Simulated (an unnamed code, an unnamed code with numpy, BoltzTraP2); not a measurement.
# HgGeS2 (invented, CuAu-ordered zincblende type): band edges, effective masses and transport, part 3 of 3

Wanted: the gap, valleys, effective masses and constant-relaxation-time transport of HgGeS2 (invented, CuAu-ordered zincblende type).

unnamed code; DFT PBE, scalar-relativistic, plane waves, PAW.

So far, gap on the ground-state mesh (eV): step 3 (rough relaxation) 0.0441; step 4 (relaxing the structure, k-mesh 10×10×8, smearing width 0.1 eV) 0.0529; step 5 (relaxation, k-mesh 8×8×6, smearing width 0.01 eV) 0.0513; step 6 (tighter thresholds) 0.0608; step 10 (curvature at the band edges) 0.0608.

## Step 11: Boltzmann transport at constant relaxation time

Boltzmann transport with one relaxation time: doping only moves the chemical potential, and τ drops out of the Seebeck and Hall coefficients.

This step: DFT PBE, scalar-relativistic, plane waves, PAW (unnamed code with numpy post-processing).

Numbers from this step:

- hole density-of-states mass at 300 K: 1.05 m_e, all valleys
- electron density-of-states mass at 300 K: 0.513 m_e, all valleys; rough where light
- gap used: 0.0608 eV

Rigid bands, constant relaxation time; rows that the mesh does not resolve are left out; y agrees with x. Transport, by row, the first 40 of 48 rows:

| T (K) | doping (cm^-3, + holes) | mu - E_VBM (eV) | S x (uV/K) | S z (uV/K) | sigma/tau x (1/(Ω m s)) | sigma/tau z (1/(Ω m s)) | kappa_e/tau x (W/(m K s)) | kappa_e/tau z (W/(m K s)) | S² sigma/tau x (W/(m K² s)) | S² sigma/tau z (W/(m K² s)) | R_H, B along z (cm³/C) | Lorenz number (1e-8 V²/K²) | conductivity mass (m_e) | minority/majority carriers | mean S with tau ~ 1/DOS (uV/K) |
| --- | --- | --- | --- | --- | --- | --- | --- | --- | --- | --- | --- | --- | --- | --- | --- |
| 300 | -1.00e21 | 0.5251 | -27 | -27.7 | 4.58e19 | 6.25e19 | 3.30e14 | 4.60e14 | 3.33e10 | 4.79e10 | -0.00439 | 2.42 | 0.549 | 4.10e-11 | 11.8 |
| 300 | -3.00e20 | 0.3351 | -38.2 | -40.1 | 1.96e19 | 2.68e19 | 1.41e14 | 1.93e14 | 2.85e10 | 4.31e10 | -0.0144 | 2.4 | 0.384 | 2.10e-7 | -7.1 |
| 300 | -1.00e20 | 0.2008 | -71 | -73.2 | 7.70e18 | 1.01e19 | 5.16e13 | 6.83e13 | 3.88e10 | 5.40e10 | -0.0438 | 2.24 | 0.332 | 1.10e-4 | -40.6 |
| 300 | -3.00e19 | 0.1185 | -133.1 | -136 | 2.54e18 | 3.25e18 | 1.67e13 | 2.09e13 | 4.50e10 | 6.02e10 | -0.143 | 2.17 | 0.307 | 0.0091 | -94.7 |
| 300 | -1.00e19 | 0.0768 | -179.9 | -192.2 | 1.01e18 | 1.27e18 | 1.09e13 | 1.12e13 | 3.28e10 | 4.70e10 | -0.347 | 3.34 | - | 0.12 | -152.4 |
| 300 | -3.00e18 | 0.0556 | -163 | -199.8 | 6.07e17 | 7.29e17 | 1.30e13 | 1.16e13 | 1.61e10 | 2.91e10 | -0.491 | 6.47 | - | 0.5 | -180.9 |
| 300 | -1.00e18 | 0.049 | -138.7 | -188.7 | 5.31e17 | 6.20e17 | 1.42e13 | 1.25e13 | 1.02e10 | 2.21e10 | -0.497 | 8.11 | - | 0.8 | -184.6 |
| 300 | -1.00e17 | 0.046 | -123.7 | -180.4 | 5.04e17 | 5.80e17 | 1.48e13 | 1.29e13 | 7.72e9 | 1.89e10 | -0.485 | 8.91 | - | 0.98 | -184.6 |
| 300 | 1.00e17 | 0.0454 | -120.1 | -178.3 | 4.99e17 | 5.71e17 | 1.49e13 | 1.30e13 | 7.19e9 | 1.82e10 | -0.481 | 9.09 | - | 0.98 | -184.5 |
| 300 | 1.00e18 | 0.0425 | -102.3 | -167.2 | 4.78e17 | 5.38e17 | 1.54e13 | 1.35e13 | 5.00e9 | 1.50e10 | -0.457 | 9.88 | - | 0.8 | -183 |
| 300 | 3.00e18 | 0.0362 | -56.9 | -135.4 | 4.47e17 | 4.81e17 | 1.62e13 | 1.45e13 | 1.45e9 | 8.81e9 | -0.37 | 11.4 | - | 0.51 | -174.9 |
| 300 | 1.00e19 | 0.0181 | 91.2 | 4.2 | 4.68e17 | 4.29e17 | 1.57e13 | 1.54e13 | 3.89e9 | 7390000 | 0.00474 | 11.4 | - | 0.14 | -103.7 |
| 300 | 3.00e19 | -0.0126 | 182.4 | 146.2 | 8.85e17 | 6.84e17 | 1.15e13 | 1.07e13 | 2.94e10 | 1.46e10 | 0.16 | 4.58 | 1.05 | 0.017 | 56.7 |
| 300 | 1.00e20 | -0.0628 | 133.9 | 114.4 | 2.67e18 | 1.88e18 | 1.93e13 | 1.23e13 | 4.79e10 | 2.46e10 | 0.0611 | 2.35 | 1.17 | 7.70e-4 | 72.4 |
| 300 | 3.00e20 | -0.1327 | 90.5 | 64 | 7.26e18 | 4.31e18 | 5.89e13 | 3.05e13 | 5.95e10 | 1.77e10 | 0.0203 | 2.62 | 1.35 | 1.70e-5 | 20.5 |
| 300 | 1.00e21 | -0.217 | 89.8 | 64.3 | 1.90e19 | 8.31e18 | 1.49e14 | 6.46e13 | 1.53e11 | 3.44e10 | 0.00554 | 2.62 | 1.83 | 2.00e-7 | -23.4 |
| 600 | -1.00e21 | 0.5076 | -51.3 | -55.7 | 4.34e19 | 6.03e19 | 5.92e14 | 8.68e14 | 1.14e11 | 1.87e11 | -0.00456 | 2.33 | 0.575 | 5.40e-6 | 20.3 |
| 600 | -3.00e20 | 0.317 | -79.5 | -82.1 | 1.86e19 | 2.54e19 | 2.60e14 | 3.54e14 | 1.18e11 | 1.71e11 | -0.0147 | 2.33 | 0.405 | 7.10e-4 | -19.1 |
| 600 | -1.00e20 | 0.184 | -123.9 | -130.8 | 7.50e18 | 9.91e18 | 1.12e14 | 1.36e14 | 1.15e11 | 1.70e11 | -0.042 | 2.41 | 0.349 | 0.027 | -77.2 |
| 600 | -3.00e19 | 0.1066 | -139.6 | -170.1 | 3.51e18 | 4.40e18 | 1.02e14 | 8.71e13 | 6.84e10 | 1.27e11 | -0.0847 | 4.26 | - | 0.29 | -126 |
| 600 | -1.00e19 | 0.0811 | -115.6 | -171.1 | 2.75e18 | 3.27e18 | 1.17e14 | 8.86e13 | 3.67e10 | 9.57e10 | -0.0944 | 6.15 | - | 0.66 | -140.8 |
| 600 | -3.00e18 | 0.0723 | -99.9 | -167.1 | 2.55e18 | 2.96e18 | 1.24e14 | 9.10e13 | 2.55e10 | 8.27e10 | -0.0935 | 6.99 | - | 0.88 | -144.4 |
| 600 | -1.00e18 | 0.0698 | -94.7 | -165.4 | 2.51e18 | 2.88e18 | 1.26e14 | 9.19e13 | 2.25e10 | 7.89e10 | -0.0927 | 7.24 | - | 0.96 | -145.2 |
| 600 | -1.00e17 | 0.0687 | -92.3 | -164.6 | 2.49e18 | 2.85e18 | 1.26e14 | 9.23e13 | 2.12e10 | 7.72e10 | -0.0922 | 7.35 | - | 1 | -145.6 |
| 600 | 1.00e17 | 0.0685 | -91.7 | -164.4 | 2.48e18 | 2.84e18 | 1.27e14 | 9.24e13 | 2.09e10 | 7.68e10 | -0.0921 | 7.38 | - | 1 | -145.7 |
| 600 | 1.00e18 | 0.0674 | -89.2 | -163.5 | 2.46e18 | 2.81e18 | 1.27e14 | 9.28e13 | 1.96e10 | 7.51e10 | -0.0916 | 7.49 | - | 0.96 | -146 |
| 600 | 3.00e18 | 0.0649 | -83.4 | -161.4 | 2.42e18 | 2.74e18 | 1.29e14 | 9.37e13 | 1.69e10 | 7.12e10 | -0.0902 | 7.74 | - | 0.89 | -146.6 |
| 600 | 1.00e19 | 0.0567 | -61.2 | -151.9 | 2.31e18 | 2.51e18 | 1.35e14 | 9.72e13 | 8.64e9 | 5.80e10 | -0.0834 | 8.57 | - | 0.67 | -147.7 |
| 600 | 3.00e19 | 0.0352 | 10.4 | -110.5 | 2.17e18 | 2.10e18 | 1.44e14 | 1.07e14 | 2.37e8 | 2.57e10 | -0.0513 | 10.2 | - | 0.32 | -142.3 |
| 600 | 1.00e20 | -0.0172 | 159.9 | 45.5 | 2.87e18 | 2.00e18 | 1.28e14 | 1.05e14 | 7.33e10 | 4.13e9 | 0.0215 | 7.79 | - | 0.055 | -69.2 |
| 600 | 3.00e20 | -0.0896 | 183.2 | 123.6 | 6.51e18 | 3.50e18 | 1.33e14 | 8.03e13 | 2.18e11 | 5.34e10 | 0.0182 | 3.49 | 1.54 | 0.005 | 22.3 |
| 600 | 1.00e21 | -0.1874 | 144.8 | 106.6 | 1.84e19 | 7.71e18 | 2.60e14 | 1.13e14 | 3.87e11 | 8.77e10 | 0.00546 | 2.37 | 1.9 | 2.30e-4 | 37 |
| 900 | -1.00e21 | 0.4822 | -74.6 | -81.4 | 4.04e19 | 5.71e19 | 7.93e14 | 1.16e15 | 2.25e11 | 3.78e11 | -0.00475 | 2.21 | 0.613 | 5.00e-4 | 13.4 |
| 900 | -3.00e20 | 0.2883 | -113.5 | -121 | 1.74e19 | 2.38e19 | 3.92e14 | 4.98e14 | 2.24e11 | 3.48e11 | -0.0148 | 2.43 | 0.442 | 0.02 | -38.8 |
| 900 | -1.00e20 | 0.1709 | -128 | -157.7 | 8.70e18 | 1.12e19 | 3.41e14 | 2.94e14 | 1.42e11 | 2.80e11 | -0.0307 | 3.78 | - | 0.21 | -90.4 |
| 900 | -3.00e19 | 0.1201 | -101.4 | -165.7 | 6.42e18 | 7.72e18 | 3.98e14 | 2.76e14 | 6.60e10 | 2.12e11 | -0.0366 | 5.8 | - | 0.63 | -113.2 |
| 900 | -1.00e19 | 0.1058 | -85.2 | -164.1 | 5.97e18 | 6.94e18 | 4.21e14 | 2.79e14 | 4.33e10 | 1.87e11 | -0.0365 | 6.59 | - | 0.86 | -118.6 |
| 900 | -3.00e18 | 0.101 | -78.6 | -163 | 5.84e18 | 6.70e18 | 4.29e14 | 2.81e14 | 3.60e10 | 1.78e11 | -0.0361 | 6.88 | - | 0.96 | -120.3 |
| 900 | -1.00e18 | 0.0996 | -76.6 | -162.6 | 5.80e18 | 6.63e18 | 4.31e14 | 2.82e14 | 3.40e10 | 1.75e11 | -0.036 | 6.97 | - | 0.98 | -120.8 |
| 900 | -1.00e17 | 0.099 | -75.7 | -162.4 | 5.79e18 | 6.60e18 | 4.32e14 | 2.82e14 | 3.32e10 | 1.74e11 | -0.0359 | 7 | - | 1 | -121 |

Mean of the diagonal. Table of Seebeck coefficient by p-type doping:

| p-type doping (cm^-3) | 300 K (μV/K) | 600 K (μV/K) | 900 K (μV/K) |
| --- | --- | --- | --- |
| 1.0e17 | -140 | -116 | -104 |
| 1.0e18 | -124 | -114 | -104 |
| 3.0e18 | -83.1 | -109 | -102 |
| 1.0e19 | 62.2 | -91.4 | -96.7 |
| 3.0e19 | 170 | -29.9 | -78.9 |
| 1.0e20 | 127 | 122 | -6 |
| 3.0e20 | 81.7 | 163 | 127 |
| 1.0e21 | 81.3 | 132 | 159 |

The density of states has structure finer than the step of the table below, so its rows give means over 0.1 eV, whole bins alone (the curve runs from -1.5 to 1.56 eV). Peaks (eV: height): -0.66: 1.97, -0.26: 4.20, 1.40: 4.71.

The density of states by energy, zero at the valence-band maximum; means over each step:

| energy (eV) | density of states (states/eV/cell) |
| --- | --- |
| -1.4 | 0.588 |
| -1.3 | 0.976 |
| -1.2 | 1.17 |
| -1.1 | 1.30 |
| -1.0 | 1.46 |
| -0.9 | 1.62 |
| -0.8 | 1.71 |
| -0.7 | 1.79 |
| -0.6 | 1.55 |
| -0.5 | 1.30 |
| -0.4 | 1.43 |
| -0.3 | 2.75 |
| -0.2 | 1.25 |
| -0.1 | 0.293 |
| 0.0 | 0.0616 |
| 0.1 | 0.0514 |
| 0.2 | 0.120 |
| 0.3 | 0.183 |
| 0.4 | 0.313 |
| 0.5 | 0.579 |
| 0.6 | 1.03 |
| 0.7 | 1.43 |
| 0.8 | 1.46 |
| 0.9 | 1.54 |
| 1.0 | 1.56 |
| 1.1 | 1.81 |
| 1.2 | 2.15 |
| 1.3 | 2.69 |
| 1.4 | 3.86 |
| 1.5 | 2.41 |

The hot, lightly doped rows show conduction by both carriers. Its onset is set by the gap, which a semilocal level does not get right.

Settings: bands on 14×14×10 points, 1384 star functions (5 a point), sums on 81×81×60; no shift of the gap.

The thermal density-of-states mass of electrons, 0.51 mₑ, agrees with 0.50 mₑ from the curvature and the valley count.

## Step 12: The same bands in BoltzTraP2

BoltzTraP2 reads the same dense bands, as an independent check.

This step: DFT PBE, scalar-relativistic, plane waves, PAW; rigid bands, constant relaxation time (BoltzTraP2 26.3.1).

The run is started by

```bash
$ btp2 -vv -n 2 interpolate -m 5 -e -0.1 -E 0.1 boltztrap.boltztrap
$ btp2 -vv -n 2 integrate interpolation.bt2 250:800:250
```

Numbers of over 12 decimals in the logs are rounded to 6 here.

What it wrote:

```text
[... loader messages cut ...]
INFO    │ successfully loaded a VASP calculation
INFO    │ Fermi energy: 0.237262
INFO    │ Number of independent second-order linear response tensors: 2
INFO    │ Nvalence (before BANDANA) = 46.0
INFO    │ BANDANA output
INFO    │ 20 0.095235 0.175672 True
INFO    │ 21 0.110664 0.177688 True
INFO    │ 22 0.165466 0.236165 True
INFO    │ 23 0.238399 0.326062 True
INFO    │ 24 0.264309 0.337630 True
INFO    │ 25 0.298531 0.361703 True
INFO    │ 26 0.328566 0.411537 True
INFO    │ Nvalence (after BANDANA chops off low and high lying bands) = 6.0
INFO    │ there are 216 irreducible k points in the input
INFO    │ 1080 irreducible k points have been requested
INFO    │ 16 unique rotations
INFO    │ 17280 total k points in the sphere
INFO    │ 1309 irreducible k points have been generated
INFO    │ the interpolation took 0.145 s
INFO    │ about to save the results to <dir>
INFO    │ saving the results took 0.0454 s
INFO    │ successfully loaded a BT2 calculation
INFO    │ Fermi energy: 0.237262
INFO    │ sucessfully loaded interpolation.bt2
INFO    │ rebuilding the bands took 0.184 s
INFO    │ computing the DOS took 0.0935 s
INFO    │ smoothing the DOS took 0.000521 s
INFO    │ Temperatures: [250. 500. 750.]
INFO    │ Fermi level from DFT: 0.237262
INFO    │ Refined Fermi level: 0.237520
INFO    │ Intrinsic chemical potential for each T: [0.23776399 0.23836111 0.23924216]
INFO    │ Chemical potentials: [0.11787811 0.11827362 0.11866913 0.11906464 0.11946015 0.11985566
INFO    │  ...
INFO    │ computing the FD moments took 0.178 s
INFO    │ trace output file: interpolation.trace
INFO    │ conductivity/seebeck output file: interpolation.condtens
INFO    │ Hall coefficient output file: interpolation.halltens
INFO    │ JSON output file: interpolation.btj
```

It took 3.6 s on 2 threads of Arm Neoverse V2, shared host; peak memory 0.68 GiB; 3.8 s of CPU time.

Resolved: 1.6 or more steps of the interpolation mesh to the thermal or Fermi wavevector, and some 400 points in the thermal shell; interpolated between the rows of .condtens and .halltens to the stated doping; y agrees with x. Transport, by row:

| T (K) | doping (cm^-3, + holes) | mu - E_VBM (eV) | S x (uV/K) | S z (uV/K) | sigma/tau x (1/(Ω m s)) | sigma/tau z (1/(Ω m s)) | kappa_e/tau x (W/(m K s)) | kappa_e/tau z (W/(m K s)) | R_H xyz, B along z (cm³/C) | resolved by the mesh |
| --- | --- | --- | --- | --- | --- | --- | --- | --- | --- | --- |
| 250 | -1.00e21 | 0.5274 | -20.8 | -32.5 | 4.90e19 | 6.37e19 | 2.66e14 | 3.71e14 | -0.00393 | no |
| 250 | -3.00e20 | 0.3378 | -40.3 | -45.4 | 2.18e19 | 2.62e19 | 1.06e14 | 1.64e14 | -0.0124 | no |
| 250 | -1.00e20 | 0.2027 | -55.2 | -77.2 | 8.16e18 | 9.23e18 | 4.25e13 | 6.24e13 | -0.0405 | no |
| 250 | -3.00e19 | 0.1216 | -109.6 | -119.7 | 2.46e18 | 3.35e18 | 1.54e13 | 1.52e13 | -0.151 | no |
| 250 | -1.00e19 | 0.081 | -171.8 | -195.7 | 1.00e18 | 1.13e18 | 6.10e12 | 6.83e12 | -0.362 | no |
| 250 | -1.00e18 | 0.0479 | -162.2 | -203.1 | 3.57e17 | 3.94e17 | 7.62e12 | 6.80e12 | -0.784 | no |
| 250 | 1.00e18 | 0.0364 | -72.9 | -143.4 | 2.87e17 | 2.97e17 | 9.01e12 | 7.91e12 | -0.593 | no |
| 250 | 1.00e19 | 0.0104 | 166.1 | 101 | 3.63e17 | 2.90e17 | 7.58e12 | 7.66e12 | 0.234 | yes |
| 250 | 3.00e19 | -0.0191 | 177.8 | 166.3 | 8.89e17 | 6.30e17 | 6.28e12 | 5.28e12 | 0.184 | yes |
| 250 | 1.00e20 | -0.0667 | 111.1 | 103.2 | 2.70e18 | 1.90e18 | 1.56e13 | 9.66e12 | 0.0619 | no |
| 250 | 3.00e20 | -0.1376 | 74.5 | 50.8 | 7.39e18 | 4.48e18 | 4.74e13 | 2.61e13 | 0.0203 | yes |
| 250 | 1.00e21 | -0.2215 | 80.4 | 57.3 | 1.93e19 | 8.36e18 | 1.22e14 | 5.56e13 | 0.00539 | yes |
| 500 | -1.00e21 | 0.5146 | -43.2 | -48.3 | 4.47e19 | 6.10e19 | 5.01e14 | 7.39e14 | -0.00441 | yes |
| 500 | -3.00e20 | 0.3246 | -67.4 | -69.5 | 1.93e19 | 2.59e19 | 2.18e14 | 3.06e14 | -0.0142 | no |
| 500 | -1.00e20 | 0.1905 | -108.8 | -117.1 | 7.56e18 | 9.82e18 | 8.46e13 | 1.08e14 | -0.0428 | no |
| 500 | -3.00e19 | 0.1074 | -150.4 | -168.8 | 2.96e18 | 3.71e18 | 5.56e13 | 5.33e13 | -0.109 | no |
| 500 | -1.00e19 | 0.0761 | -132.4 | -177.9 | 2.00e18 | 2.37e18 | 6.44e13 | 5.17e13 | -0.14 | no |
| 500 | -1.00e18 | 0.0614 | -102.4 | -168.6 | 1.72e18 | 1.93e18 | 7.14e13 | 5.50e13 | -0.138 | no |
| 500 | 1.00e18 | 0.0582 | -93.4 | -164.6 | 1.67e18 | 1.86e18 | 7.28e13 | 5.60e13 | -0.135 | no |
| 500 | 1.00e19 | 0.0439 | -44.8 | -138.4 | 1.52e18 | 1.57e18 | 7.88e13 | 6.08e13 | -0.109 | no |
| 500 | 3.00e19 | 0.0189 | 60.6 | -54.4 | 1.51e18 | 1.33e18 | 8.10e13 | 6.66e13 | -0.0165 | yes |
| 500 | 1.00e20 | -0.0355 | 175.9 | 109.2 | 2.65e18 | 1.75e18 | 6.73e13 | 5.23e13 | 0.0433 | yes |
| 500 | 3.00e20 | -0.1058 | 160.3 | 116.2 | 6.65e18 | 3.69e18 | 1.01e14 | 5.18e13 | 0.0197 | yes |
| 500 | 1.00e21 | -0.1975 | 128.8 | 93.1 | 1.85e19 | 7.93e18 | 2.24e14 | 9.56e13 | 0.00554 | yes |
| 750 | -1.00e21 | 0.4958 | -63 | -69.2 | 4.19e19 | 5.87e19 | 6.98e14 | 1.03e15 | -0.00465 | yes |
| 750 | -3.00e20 | 0.3034 | -98.4 | -102.6 | 1.80e19 | 2.45e19 | 3.13e14 | 4.23e14 | -0.0148 | yes |
| 750 | -1.00e20 | 0.1757 | -132.4 | -149.1 | 7.87e18 | 1.03e19 | 1.93e14 | 1.96e14 | -0.0373 | no |
| 750 | -3.00e19 | 0.112 | -118.7 | -168.4 | 4.82e18 | 5.85e18 | 2.19e14 | 1.64e14 | -0.0545 | no |
| 750 | -1.00e19 | 0.0945 | -99.8 | -167.3 | 4.28e18 | 4.99e18 | 2.38e14 | 1.66e14 | -0.056 | no |
| 750 | -1.00e18 | 0.0846 | -84.9 | -164.2 | 4.03e18 | 4.57e18 | 2.49e14 | 1.70e14 | -0.0551 | no |
| 750 | 1.00e18 | 0.0829 | -81.6 | -163.3 | 4.00e18 | 4.50e18 | 2.51e14 | 1.71e14 | -0.0547 | no |
| 750 | 1.00e19 | 0.0749 | -66.7 | -158.9 | 3.84e18 | 4.21e18 | 2.60e14 | 1.74e14 | -0.0527 | no |
| 750 | 3.00e19 | 0.0578 | -26.8 | -142.5 | 3.61e18 | 3.68e18 | 2.76e14 | 1.85e14 | -0.044 | no |
| 750 | 1.00e20 | 0.0117 | 98 | -54.6 | 3.74e18 | 2.92e18 | 2.82e14 | 2.07e14 | -0.00708 | yes |
| 750 | 3.00e20 | -0.0633 | 192 | 96.6 | 6.60e18 | 3.55e18 | 2.33e14 | 1.73e14 | 0.0133 | yes |
| 750 | 1.00e21 | -0.1712 | 164 | 120.9 | 1.84e19 | 7.50e18 | 3.23e14 | 1.57e14 | 0.00524 | yes |

## Step 13: Another input tried

In this try the input is made faulty on purpose, to show what that does.

An input tried on the way.

This step: DFT PBE, scalar-relativistic, plane waves, PAW (unnamed code).

input.yaml reads:

```yaml
crystal:
  lattice:
    - [4.2982356859, 0.0, 0.0]
    - [0.0, 4.2982356859, 0.0]
    - [0.0, 0.0, 5.9991186084]
  atoms:
    - { symbol: Hg, position: [0.0, 0.0, 0.0] }
    - { symbol: Ge, position: [0.5, 0.5, 0.5] }
    - { symbol: S, position: [0.0, 0.5, 0.2455688788] }
    - { symbol: S, position: [0.5, 0.0, 0.7544311212] }
kpoints:
  mp_grid: { grid: [8, 8, 6] }
hamiltonian:
  xc: pbe
scf:
  occupations: { method: gaussian, width: 0.01 }
output:
  forces: true
  stress: true
  eigenvalues: true
phonons:
  method: dfpt
  qmesh: [2, 2, 2]
  carrier_mobility: {}
```

The run is started by

```bash
$ dft run input.yaml --threads 2 --pin off --max-ram 5120MiB --backend cpu --events-out ev --progress --plain --runs-dir out
```

What it wrote:

```text
Error: invalid value for `phonons.carrier_mobility`: set with method: dfpt — the carriers' mobility is built on the displaced supercells of the finite-displacement method alone, not yet on the responses; remove carrier_mobility or use method: fd, without the keys that are dfpt's alone (method's entry in the input reference names them)
```

Run time: 0.02 s. Hardware: 2 threads; peak memory 0.031 GiB.

The program refused the input before any cycle.

The program's message: “Error: invalid value for `phonons.carrier_mobility`: set with method: dfpt — the carriers' mobility is built on the displaced supercells of the finite-displacement method alone, not yet on the respons …”

The fault put into the input: carrier mobility asked with linear response; it is built on displaced supercells, so the method must be fd.

## Step 14: What came out

| Property | Result |
| --- | --- |
| gap | 0.061 eV, indirect |
| valence-band maximum | A |
| conduction-band minimum | R |
| electron masses (mₑ) | 0.191, 0.24, 0.677 |
| electron valleys | 2 |
| hole masses (mₑ) | 0.957, 0.957, 1.11 |
| Seebeck coefficient at 300 K, n-type 1e19 cm⁻³ (x, y, z) | -180, -180, -192 µV/K |
| Seebeck coefficient at 300 K, p-type 1e19 cm⁻³ (x, y, z) | 91, 91, 4 µV/K |

**Reading.** HgGeS2 (invented, CuAu-ordered zincblende type) has an indirect gap of 0.06 eV at this level, from A to R, with conductivity masses of 0.28 mₑ (from the curvature) for electrons and 1 mₑ for holes. The conduction valley is strongly anisotropic: its heaviest mass is 3.5 times its lightest. At 1e20 cm⁻³ and 300 K the power factor over τ is about equal for electrons and holes. At low doping and high temperature, carriers excited across this gap cut the Seebeck coefficient and raise the Lorenz number. Semilocal functionals usually give gaps that are too small, and light masses that are too light along with them. Spin–orbit coupling is left out, which can shift and split bands of the heavier elements. The structure was built on a prototype and is not known to exist; its stability against other structures was not tested.

[Launcher and loader lines and one remark on files are left out of these logs.]

[Logs are printed without paths, hosts, clocks, repeated set-up lines and the standing remarks that a program may print on its own settings, such as how far it seeks lower states.]

[Hosts, paths, dates, database ids (printed as entryN), source tags and the programs' standing remarks are cut or masked in the printed files.]
